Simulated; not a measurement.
# A thicker film of CaF2 (111) from four thinner ones

In a field along its normal an insulating film takes a dipole p. Written as a length, p/(ε₀AE), it should grow by 1 − 1/ε for each ångström added.

**Method.** Plane waves with PAW datasets (the program's set soft_2), PBE; fluorite films relaxed at a bulk in-plane lattice constant near the measured one, then held in weak fields of both signs with a dipole correction (A is the cell's area, E the outer field).

| run | distance between the outer atoms (Å) | p/(ε₀AE) (Å) |
| --- | --- | --- |
| 2 units | 4.838 | 3.754 |
| 3 units | 8.055 | 5.546 |
| 4 units | 11.268 | 7.340 |
| 5 units | 14.481 | 9.135 |
| 6 units | 17.694 | ? |

Q: Estimate the withheld value from the rows shown.

A least-squares line through the 4 rows shown has slope 0.5581 and intercept 1.0522; no row lies more than 0.002 Å off it. That slope means ε = 1/(1 − 0.5581) = 2.26. At 17.694 it gives 0.5581 × 17.694 + 1.0522 = 10.927 Å, beyond the rows fitted. Rounding and scatter of the rows alone allow about ±0.003 Å there.

The run itself gives 10.929 Å: a miss of +0.002 Å, or 0.0 % of the value. The length is met to within 1 %, though ε is more sensitive than the length: the two thickest films give ε = 2.26.

**Limits.** This is the electronic response alone. A unit is one step of the cut along the normal (a plane, a pair of planes or a cell), and the layers relax along it, away from their bulk spacing where the functional's lattice constant differs from the one held.

Wall times in the study that this comes from, which may hold more runs than are used here (CaF2), all on 4 threads of Arm Neoverse V1, shared host:

| run | level | atoms | k-mesh | cutoff | runs | wall time |
| --- | --- | --- | --- | --- | --- | --- |
| relaxation of atoms | PBE | 6 | 12×12×1 | 420 eV | 3 | 11 to 16 s each |
| SCF | PBE | 6 | 12×12×1 | 420 eV | 3 | 5.2 to 6 s each |
| relaxation of atoms | PBE | 9 | 12×12×1 | 420 eV | 1 | 26 s |
| SCF | PBE | 9 | 12×12×1 | 420 eV | 3 | 9.4 to 11 s each |
| relaxation of atoms | PBE | 12 | 12×12×1 | 420 eV | 3 | 37 to 45 s each |
| SCF | PBE | 12 | 12×12×1 | 420 eV | 3 | 15 to 17 s each |
| relaxation of atoms | PBE | 15 | 12×12×1 | 420 eV | 3 | 50 to 73 s each |
| SCF | PBE | 15 | 12×12×1 | 420 eV | 3 | 24 to 28 s each |
| relaxation of atoms | PBE | 18 | 12×12×1 | 420 eV | 1 | 1.9 min |
| SCF and DOS | PBE | 18 | 12×12×1 | 420 eV | 1 | 35 s |
| SCF | PBE | 18 | 12×12×1 | 420 eV | 2 | 39 s each |
| SCF and bands | PBE | 3 | 10×10×10 | 420 eV | 1 | 0.99 s |
| align-bands (post-processing) | PBE | 18 | – | – | 2 | 0.08 to 2.5 s each |
| SCF | HSE06 | 3 | 6×6×6 | 420 eV | 1 | 5 s |
